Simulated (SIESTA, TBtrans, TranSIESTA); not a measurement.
# Green-function transport: Al chain with one bond drawn out by 0.5 Å, part 2 of 4

Wanted: T(E) and the current-voltage curve of Al chain with one bond drawn out by 0.5 Å. The current runs along the third cell vector; the first and last atoms are layers of the leads.

SIESTA 5.4.2, TranSIESTA 5.4.2 and TBtrans 5.4.2; LDA, numerical atomic orbitals (DZP), PseudoDojo norm-conserving files converted to PSML; Green functions with half-infinite leads (the session's first sound run).

So far. Step 2 (Bulk run of the lead): SIESTA lists orbital radii in bohr. The longest on the lead's atoms, 7.95 bohr, is 4.21 Å, so two such orbitals overlap up to 8.42 Å; the nearest atoms of layers two apart are 12.00 Å apart. The projectors of the pseudopotentials let the Hamiltonian reach a little farther than the overlap. Step 3 (The junction at zero bias): The open region is not held to a fixed charge; it ends 6.8e-4 electron over neutrality, which is small.

## 4. T(E) at 0 V

This step: LDA, numerical atomic orbitals (DZP), PseudoDojo norm-conserving files converted to PSML; open system by non-equilibrium Green functions (TBtrans 5.4.2).

With the Hamiltonian fixed, the transmission follows on an energy grid along the real axis; no further self-consistency is needed.

The input, TBT.fdf:

```
TS.Voltage 0 eV
%block TBT.k
  1 0 0 0.0
  0 1 0 0.0
  0 0 1 0.0
%endblock TBT.k
%block TBT.Contour.line
  from -2.0125 eV to 2.0125 eV
  delta 0.025 eV
  method mid-rule
%endblock TBT.Contour.line
TBT.T.Bulk true
TBT.DOS.Gf true
TBT.T.Eig 3
TBT.Elecs.Eta 0.0001 eV
TBT.DOS.A true
TBT.Current.Orb true
%include DEV.fdf
```

Started as:

```bash
OMP_NUM_THREADS=1 mpirun -n 2 tbtrans TBT.fdf > main.tbt0.out
```

What it wrote:

```text
[set-up: chosen lines alone; mixer, timer, moment and ruler lines and repeats of a warning are left out throughout]
                           *  WELCOME TO TBtrans  *
reinit: Reading from file TBT.fdf
reinit: System Label: DEV
tbt: Number of transport k-points = 1
tbt: Electronic temperature (reference)             =  300.0000 K
tbt: No applied bias
tbt:           >> Electrodes <<
tbt: >> Left
tbt:   Chemical shift                               =    0.000000 eV
tbt:   Electronic temperature                       =  300.000000 K
tbt:   Electrode self-energy imaginary Eta          =  0.1000E-03 eV
tbt: >> Right
tbt:   Chemical shift                               =    0.000000 eV
tbt:   Electronic temperature                       =  300.000000 K
tbt:   Electrode self-energy imaginary Eta          =  0.1000E-03 eV
ts:              >> TBtrans contour <<
 Left principal cell is perfect!
 Right principal cell is perfect!
Region (4): [A]-device
  [ 5 -- 8 ]
  [ 1 -- 4 ]
  [ 5 -- 7 ]
  [ 9 -- 12 ]
  [ 6 -- 8 ]
Region (2): [TRI] device region
tbt: [memory] sum of electrode and sparse: 625.641 kB
tbt: Estimated file size of DEV.TBT.nc: 1.677 MB
[...]
Currents (ensure entire Fermi function window):
Left -> Right, V [V] / I [A]:  0.00000     V /  0.00000     A
Left -> Right, V [V] / P [W]:  0.00000     V /  0.00000     W
```

The job ended after 1.7 s (2 MPI ranks of Arm Neoverse V2, shared host; peak memory 0.18 GiB).

This step gave:

```yaml
transmission_at_the_fermi_level: 1.699
open_channels_of_the_lead: 1.998
conductance: 1.698 G₀
thermopower: 0.4389 μV/K
```

One spin; set to 0 where a lead has no channel. The transmission by energy, zero at the Fermi level:

energy (eV), transmission and a bar:
```
   -2.000       0.95 ############
   -1.900       0.96 ############
   -1.800       0.97 ############
   -1.700       0.98 ############
   -1.600       0.99 ############
   -1.500       0.99 #############
   -1.400       1.00 #############
   -1.300       0.97 ############
   -1.200       0.00 
   -1.100       0.00 
   -1.000       0.00 
   -0.900       0.00 
   -0.800       0.00 
   -0.700       0.00 
   -0.600       0.00 
   -0.500       0.00 
   -0.400       0.00 
   -0.300       1.49 ###################
   -0.200       1.67 #####################
   -0.100       1.70 #####################
    0.000       1.70 #####################
    0.100       1.68 #####################
    0.200       1.66 #####################
    0.300       1.64 #####################
    0.400       1.62 ####################
    0.500       1.60 ####################
    0.600       1.58 ####################
    0.700       1.57 ####################
    0.800       1.56 ####################
    0.900       1.78 ######################
    1.000       1.92 ########################
    1.100       2.02 #########################
    1.200       2.09 ##########################
    1.300       2.15 ###########################
    1.400       2.19 ############################
    1.500       2.23 ############################
    1.600       2.27 #############################
    1.700       2.30 #############################
    1.800       2.33 #############################
    1.900       2.36 ##############################
    2.000       2.38 ##############################
```

Mulliken DOS an atom, one spin over height of the atomic layer and energy from the Fermi level.

log10 of the mean of each cell in states/eV. Values, 12 rows by 4 columns:
```
-0.6 -0.4 -0.4 -0.6
-0.6 -0.4 -0.4 -0.6
-0.6 -0.3 -0.3 -0.6
-0.6 -0.3 -0.3 -0.6
-0.5 -0.3 -0.3 -0.5
-0.3 -0.2 -0.2 -0.3
 0.0  0.1  0.1  0.0
-0.6 -0.6 -0.6 -0.6
-4.1 -4.7 -4.7 -4.1
-1.0 -0.8 -0.8 -1.0
-0.9 -0.7 -0.7 -0.9
-1.1 -0.8 -0.8 -1.1
```
Columns: height of the atomic layer (Å) from 10.8 to 18.5 (not evenly spaced); rows upwards: energy from the Fermi level (eV) from -2 to 2.

One spin. Table of open channels of the lead by energy, zero at the Fermi level:

energy (eV), open channels of the lead and a bar:
```
   -2.000       1.00 ##########
   -1.900       1.00 ##########
   -1.800       1.00 ##########
   -1.700       1.00 ##########
   -1.600       1.00 ##########
   -1.500       1.00 ##########
   -1.400       1.00 ##########
   -1.300       1.00 ##########
   -1.200       0.00 
   -1.100       0.00 
   -1.000       0.00 
   -0.900       0.00 
   -0.800       0.00 
   -0.700       0.00 
   -0.600       0.00 
   -0.500       0.00 
   -0.400       0.00 
   -0.300       2.00 ####################
   -0.200       2.00 ####################
   -0.100       2.00 ####################
    0.000       2.00 ####################
    0.100       2.00 ####################
    0.200       2.00 ####################
    0.300       2.00 ####################
    0.400       2.00 ####################
    0.500       2.00 ####################
    0.600       2.00 ####################
    0.700       2.00 ####################
    0.800       2.00 ####################
    0.900       3.00 ##############################
    1.000       3.00 ##############################
    1.100       3.00 ##############################
    1.200       3.00 ##############################
    1.300       3.00 ##############################
    1.400       3.00 ##############################
    1.500       3.00 ##############################
    1.600       3.00 ##############################
    1.700       3.00 ##############################
    1.800       3.00 ##############################
    1.900       3.00 ##############################
    2.000       3.00 ##############################
```

The density of states, device has structure finer than the step of the table below, so its rows give means over 0.2 eV, whole bins alone (the curve runs from -2 to 2 eV). Peaks (eV: height): -1.27: 3.10, -0.35: 7.40, 0.53: 2.95.

One spin; device region. The density of states, device by energy, zero at the Fermi level; means over each step:

energy (eV), density of states, device (states/eV) and a bar:
```
     -1.8       0.49 ###
     -1.6       0.56 ####
     -1.4       0.88 ######
     -1.2       0.49 ###
     -1.0       0.00 
     -0.8       0.00 
     -0.6       0.00 
     -0.4       2.67 ##################
     -0.2       4.55 ##############################
      0.0       3.06 ####################
      0.2       2.35 ###############
      0.4       1.90 #############
      0.6       1.75 ############
      0.8       1.44 #########
      1.0       1.45 ##########
      1.2       1.39 #########
      1.4       1.35 #########
      1.6       1.32 #########
      1.8       1.31 #########
```

The eigenchannel transmission by energy, zero at the Fermi level:

```tsv
energy (eV)	channel 1	channel 2	channel 3
-2.000	0.953	2.1e-11	8.6e-13
-1.900	0.962	2.1e-11	8.5e-13
-1.800	0.970	2.2e-11	8.4e-13
-1.700	0.979	2.2e-11	8.4e-13
-1.600	0.987	2.2e-11	8.3e-13
-1.500	0.995	2.2e-11	8.2e-13
-1.400	1.000	2.2e-11	8.1e-13
-1.300	0.972	2.3e-11	8.1e-13
-1.200	1.7e-7	2.3e-11	7.3e-13
-1.100	2.6e-8	2.3e-11	6.7e-13
-1.000	9.8e-9	2.2e-11	6.2e-13
-0.900	5.2e-9	2.2e-11	1.6e-12
-0.800	3.4e-9	2.2e-11	5.3e-12
-0.700	2.6e-9	2.2e-11	2.2e-11
-0.600	2.1e-9	1.2e-10	1.2e-10
-0.500	1.9e-9	1.4e-9	1.4e-9
-0.400	2.0e-7	2.0e-7	1.9e-9
-0.300	0.743	0.743	2.0e-9
-0.200	0.835	0.835	2.3e-9
-0.100	0.851	0.851	2.8e-9
0.000	0.850	0.850	3.8e-9
0.100	0.841	0.841	5.8e-9
0.200	0.830	0.830	1.0e-8
0.300	0.819	0.819	2.4e-8
0.400	0.809	0.809	8.9e-8
0.500	0.800	0.800	2.4e-6
0.600	0.792	0.792	5.2e-7
0.700	0.787	0.787	1.8e-7
0.800	0.782	0.782	7.2e-7
0.900	0.780	0.780	0.216
1.000	0.779	0.779	0.364
1.100	0.779	0.779	0.461
1.200	0.781	0.781	0.530
1.300	0.783	0.783	0.581
1.400	0.787	0.787	0.621
1.500	0.791	0.791	0.652
1.600	0.796	0.796	0.678
1.700	0.801	0.801	0.700
1.800	0.807	0.807	0.719
1.900	0.812	0.812	0.735
2.000	0.818	0.818	0.749
```

The conductance is 1.70 G0. The largest eigenchannels at the Fermi level pass 0.85 and 0.85. By hand: With G0 = 2e²/h = 77.48 µS, G = 1.70 × 77.48 µS = 132 µS, a resistance of 7.60 kΩ. Mott's formula S = −(π²k²T/3e) d ln T/dE has the factor 7.33 µV/K × eV at 300 K; T(−0.05 eV) = 1.704 and T(+0.05 eV) = 1.692 give a slope of -0.0698 per eV and S ≈ 0.512 µV/K, against 0.439 from the full integral. The shot noise follows from the channels: F = ΣT(1 − T)/ΣT = 0.256 / 1.70 = 0.15.

## 5. Self-consistent junction under bias, bias 0.2 V

This step: LDA, numerical atomic orbitals (DZP), PseudoDojo norm-conserving files converted to PSML; open system by non-equilibrium Green functions (TranSIESTA 5.4.2).

The lower lead's level is set to +0.1 eV and the upper one's to -0.1 eV. The run starts from the density of the voltage before, since a large jump in bias often fails to converge.

The input, DEV.fdf:

```
SystemLabel DEV
NumberOfAtoms 12
NumberOfSpecies 1
%block ChemicalSpeciesLabel
  1 13 Al
%endblock ChemicalSpeciesLabel
LatticeConstant 1.0 Ang
%block LatticeVectors
  9.000000 0.000000 0.000000
  0.000000 9.000000 0.000000
  0.000000 0.000000 29.300000
%endblock LatticeVectors
AtomicCoordinatesFormat Ang
%block AtomicCoordinatesAndAtomicSpecies
  4.500000 4.500000 1.200000 1
  4.500000 4.500000 3.600000 1
  4.500000 4.500000 6.000000 1
  4.500000 4.500000 8.400000 1
  4.500000 4.500000 10.800000 1
  4.500000 4.500000 13.200000 1
  4.500000 4.500000 16.100000 1
  4.500000 4.500000 18.500000 1
  4.500000 4.500000 20.900000 1
  4.500000 4.500000 23.300000 1
  4.500000 4.500000 25.700000 1
  4.500000 4.500000 28.100000 1
%endblock AtomicCoordinatesAndAtomicSpecies
XC.Functional LDA
XC.Authors PW92
PAO.BasisSize DZP
PAO.EnergyShift 0.01 Ry
PAO.SplitNorm 0.15
Mesh.Cutoff 250 Ry
ElectronicTemperature 300 K
Spin non-polarized
MaxSCFIterations 120
SCF.MustConverge true
SCF.DM.Tolerance 0.002
SCF.H.Tolerance 0.03 eV
TS.SCF.DM.Tolerance 0.0001
TS.SCF.H.Tolerance 3.675e-04 Ry
SCF.Mixer.Method Pulay
SCF.Mixer.Weight 0.1
SCF.Mixer.History 4
WriteMullikenPop 1
%block kgrid.MonkhorstPack
  1 0 0 0.0
  0 1 0 0.0
  0 0 6 0.0
%endblock kgrid.MonkhorstPack
%block TS.Elecs
  Left
  Right
%endblock TS.Elecs
%block TS.Elec.Left
  HS ELEC.TSHS
  DM-init bulk
  chemical-potential Left
  semi-inf-direction -A3
  electrode-position 1
  bulk true
  Eta 0.0001 eV
  Out-of-core true
  tbt.Out-of-core false
%endblock TS.Elec.Left
%block TS.Elec.Right
  HS ELEC.TSHS
  DM-init bulk
  chemical-potential Right
  semi-inf-direction +A3
  electrode-position end -1
  bulk true
  Eta 0.0001 eV
  Out-of-core true
  tbt.Out-of-core false
%endblock TS.Elec.Right
%block TS.ChemPots
  Left
  Right
%endblock TS.ChemPots
%block TS.ChemPot.Left
  mu V/2
  contour.eq
    begin
      C-Left
      T-Left
    end
%endblock TS.ChemPot.Left
%block TS.Contour.C-Left
  part circle
  from -30.0 eV + V/2 to -10 kT + V/2
  points 25
  method g-legendre
%endblock TS.Contour.C-Left
%block TS.Contour.T-Left
  part tail
  from prev to inf
  points 10
  method g-fermi
%endblock TS.Contour.T-Left
%block TS.ChemPot.Right
  mu -V/2
  contour.eq
    begin
      C-Right
      T-Right
    end
%endblock TS.ChemPot.Right
%block TS.Contour.C-Right
  part circle
  from -30.0 eV - V/2 to -10 kT - V/2
  points 25
  method g-legendre
%endblock TS.Contour.C-Right
%block TS.Contour.T-Right
  part tail
  from prev to inf
  points 10
  method g-fermi
%endblock TS.Contour.T-Right
TS.Elecs.Neglect.Principal true
TS.Contours.Eq.Pole 2.5 eV
%block TS.Contours.nEq
  neq
%endblock TS.Contours.nEq
%block TS.Contour.nEq.neq
  part line
  from -|V|/2 - 5 kT to |V|/2 + 5 kT
  delta 0.02 eV
  method mid-rule
%endblock TS.Contour.nEq.neq
SaveElectrostaticPotential true
DM.UseSaveDM true
SolutionMethod transiesta
TS.Voltage 0.2 eV
TS.SCF.dQ.Converge false
TS.Contours.nEq.Eta 0.005 eV
```

Started as:

```bash
OMP_NUM_THREADS=1 mpirun -n 2 siesta DEV.fdf > main.scf0.2.out
```

What it wrote:

```text
[set-up: chosen lines alone; mixer, timer, moment and ruler lines and repeats of a warning are left out throughout]
                           *  WELCOME TO SIESTA  *
reinit: Reading from file DEV.fdf
reinit: System Label: DEV
# WARNING: This information might be incomplete!
siesta: System type = chain
initatomlists: Number of atoms, orbitals, and projectors:     12   156   216
redata: Spin configuration                          = none
redata: Mesh Cutoff                                 =   250.0000 Ry
redata: Max. number of SCF Iter                     =      120
Total number of electrons:    36.000000
siesta: k-grid: Number of k-points = 4
ts: Voltage                                         =    0.2000 Volts
ts: Electronic temperature                          =  300.000000 K
ts: Solution method                                 =    BTD
ts:           >> Electrodes <<
ts: >> Left
ts:   Semi-infinite direction for electrode         = negative wrt. E3
ts:   Chemical shift                                =    0.100000 eV
ts:   Electronic temperature                        =  300.000000 K
ts:   Bulk H, S in electrode region                 =    T
ts: >> Right
ts:   Semi-infinite direction for electrode         = positive wrt. E3
ts:   Chemical shift                                =   -0.100000 eV
ts:   Electronic temperature                        =  300.000000 K
ts:   Bulk H, S in electrode region                 =    T
ts:            >> Residual contour <<
ts:    Number of poles                              =   16
ts:    Number of poles                              =   16
ts:          >> Equilibrium contour <<
ts:         >> non-Equilibrium contour <<
 Left principal cell is perfect!
 Right principal cell is perfect!
Attempting to read DM, EDM from TSDE file... Succeeded...
                     *  WELCOME TO TRANSIESTA  *
InitMesh: MESH = 90 x 90 x 288 = 2332800
InitMesh: Mesh cutoff (required, used) =   250.000   267.025 Ry
[...]
transiesta: Charge distribution, target =     36.00000
Total charge                  [Q]  :     36.00040
Device                        [D]  :     10.65797
Left                          [E1] :    10.71490
Left                 / device [C1] :     1.31377
Right                         [E2] :    10.71490
Right                / device [C2] :     1.31377
Other                         [O]  :      1.28510
Excess charge                [dQ]  :  3.98852E-04
ts-q:         D        E1        C1        E2        C2         dQ
ts-q:    10.639    10.715     1.303    10.715     1.282 -0.613E-01
[...]
iscf     Eharris(eV)        E_KS(eV)     FreeEng(eV)     dDmax    Ef(eV) dHmax(eV)
ts-scf:    1     -997.441289     -998.234145     -998.234145  0.052897 -4.119589  1.525740
ts-q:    10.822    10.715     1.231    10.715     1.414  0.182E+00
ts-scf:    2     -996.948195     -998.695592     -998.695592  0.124811 -4.119589  4.248952
ts-q:    10.643    10.715     1.284    10.715     1.334 -0.246E-01
ts-scf:    3     -997.628691     -998.743086     -998.743086  0.094364 -4.119589  0.230646
ts-q:    10.687    10.715     1.286    10.715     1.335  0.230E-01
ts-scf:    4     -999.197677     -998.970436     -998.970436  0.003357 -4.119589  0.148798
ts-q:    10.676    10.715     1.284    10.715     1.333  0.852E-02
ts-scf:    5     -998.779765     -998.876011     -998.876011  0.002092 -4.119589  0.071946
ts-q:    10.669    10.715     1.284    10.715     1.332 -0.928E-03
ts-scf:    6     -998.755144     -998.816291     -998.816291  0.001614 -4.119589  0.020675
ts-q:    10.669    10.715     1.283    10.715     1.332 -0.593E-03
ts-scf:    7     -998.814529     -998.815358     -998.815358  0.000680 -4.119589  0.015269
ts-q:    10.669    10.715     1.283    10.715     1.332 -0.636E-03
ts-scf:    8     -998.803468     -998.809426     -998.809426  0.000872 -4.119589  0.010816
ts-q:    10.668    10.715     1.283    10.715     1.332 -0.184E-02
ts-scf:    9     -998.795668     -998.802619     -998.802619  0.000529 -4.119589  0.007134
ts-q:    10.668    10.715     1.284    10.715     1.332 -0.138E-02
ts-scf:   10     -998.806128     -998.804345     -998.804345  0.000132 -4.119589  0.005690
ts-q:    10.668    10.715     1.284    10.715     1.332 -0.209E-02
ts-scf:   11     -998.794973     -998.799723     -998.799723  0.000185 -4.119589  0.004756
ts-q:    10.668    10.715     1.284    10.715     1.332 -0.172E-02
ts-scf:   12     -998.804697     -998.802175     -998.802175  0.000280 -4.119589  0.005401
ts-q:    10.668    10.715     1.284    10.715     1.332 -0.146E-02
ts-scf:   13     -998.804511     -998.803333     -998.803333  0.000232 -4.119589  0.003625
ts-q:    10.668    10.715     1.284    10.715     1.332 -0.162E-02
ts-scf:   14     -998.801618     -998.802486     -998.802486  0.000094 -4.119589  0.004216
SCF Convergence by DM+H criterion
max |DM_out - DM_in|         :     0.0000940337
max |H_out - H_in|      (eV) :     0.0042157410
     Q(TS) - Q(dev)          :    -0.0016221663
SCF cycle converged after 14 iterations
[...]
siesta: E_KS(eV) =             -742.2222
[...]
Max    1.830295    constrained
[...]
Max    1.830295    constrained
[...]
transiesta: Charge distribution, target =     36.00000
Total charge                  [Q]  :     35.99838
Device                        [D]  :     10.66769
Left                          [E1] :    10.71490
Left                 / device [C1] :     1.28408
Right                         [E2] :    10.71490
Right                / device [C2] :     1.33170
Other                         [O]  :      1.28510
Excess charge                [dQ]  : -1.62217E-03
[...]
siesta: Final energy (eV):
siesta:  Band Struct. =    -256.636520
siesta:       Kinetic =     239.548561
siesta:       Hartree =     429.891269
siesta:         Edftu =       0.000000
siesta:       Eso     =       0.000000
siesta:    Ext. field =       0.000000
siesta:         Exch. =    -272.886036
siesta:         Corr. =     -53.086757
siesta:     Bulk bias =       0.000000
siesta:   Exch.-corr. =    -325.972793
siesta:  Ion-electron =   -1048.847765
siesta:       Ion-ion =     -36.841506
siesta:       Ekinion =       0.000000
siesta: D3 dispersion =       0.000000
siesta:         Total =    -742.222234
ts:         E-dN  =      -0.044344
ts:     Band Stru =     -97.277365
ts:       Kinetic =      83.913514
ts:      Ion-elec =   -1149.792969
ts:         Total =    -998.802486
siesta:         Fermi =      -4.119589
siesta: Atomic forces (eV/Ang):
siesta:      1    0.000000   -0.000000   -0.104857
siesta:      2   -0.000000   -0.000000    0.007454
siesta:      3   -0.000000    0.000000    0.013059
siesta:      4   -0.000000    0.000000    0.145537
siesta:      5    0.000000   -0.000000   -0.169504
siesta:      6    0.000000    0.000000    1.762830
siesta:      7   -0.000000   -0.000000   -1.830295
siesta:      8   -0.000000   -0.000000    0.172355
siesta:      9    0.000000    0.000000    0.102694
siesta:     10    0.000000   -0.000000   -0.047871
siesta:     11   -0.000000   -0.000000    0.006283
siesta:     12   -0.000000   -0.000000   -0.109838
siesta: ----------------------------------------
siesta:    Tot   -0.000000   -0.000000   -0.052153
[...]
WARNING: BASIS_ENTHALPY and BASIS_HARRIS_ENTHALPY files are deprecated. They will be removed in future releases.
[...]
Mulliken Atomic Populations:
Atom #   charge [q] valence [e]  Species
     1    -0.000000    3.000000  Al
     2     0.000002    2.999998  Al
     3    -0.000406    3.000406  Al
     4     0.000914    2.999086  Al
     5    -0.007725    3.007725  Al
     6     0.004425    2.995575  Al
     7     0.012232    2.987768  Al
     8     0.015483    2.984517  Al
     9    -0.022513    3.022513  Al
    10    -0.000788    3.000788  Al
    11    -0.000001    3.000001  Al
    12     0.000000    3.000000  Al
--------------------
 Total     0.001622
[...]
dhscf: Vacuum level (max, mean) =    0.010079   -0.128069 eV
[...]
Job completed
Job completed
```

Run time: 16 s. Hardware: 2 MPI ranks; peak memory 0.69 GiB.

Numbers from this step:

```
excess charge of the open region : -0.00162 e
```

Electrostatic, mean over the points within 1.5 Å of the atoms' projections. Potential energy less that at 0 V, bias 0.2 V against z:

z (Å), potential energy less that at 0 V, bias 0.2 V (eV) and a bar from the least value:
```
        0      0.100 ##############################
        1      0.095 #############################
        2      0.090 ############################
        3      0.084 ############################
        4      0.079 ###########################
        5      0.075 ##########################
        6      0.072 ##########################
        7      0.074 ##########################
        8      0.086 ############################
        9      0.084 ############################
       10      0.051 #######################
       11      0.019 ##################
       12      0.039 #####################
       13      0.055 #######################
       14      0.000 ###############
       15      0.000 ###############
       16     -0.042 #########
       17     -0.059 ######
       18     -0.037 #########
       19     -0.063 #####
       20     -0.088 ##
       21     -0.094 #
       22     -0.084 ##
       23     -0.078 ###
       24     -0.079 ###
       25     -0.081 ###
       26     -0.085 ##
       27     -0.090 #
       28     -0.094 #
       29     -0.099
```

The open region is not held to a fixed charge; it ends 0.0016 electron under neutrality, which is small. Over a third of the bias falls in the electrode layers or within 2 Å of them; a longer scattering region was not tried.

(Part 2 of 4 ends here.)

[Logs are printed without paths, hosts, clocks, repeated set-up lines and the standing remarks that a program may print on its own settings, such as how far it seeks lower states.]

[Hosts, paths, dates, database ids (printed as entryN), source tags and the programs' standing remarks are cut or masked in the printed files.]

[The hand estimate by Mott's formula is printed only where it lies within 25 % of the full integral.]
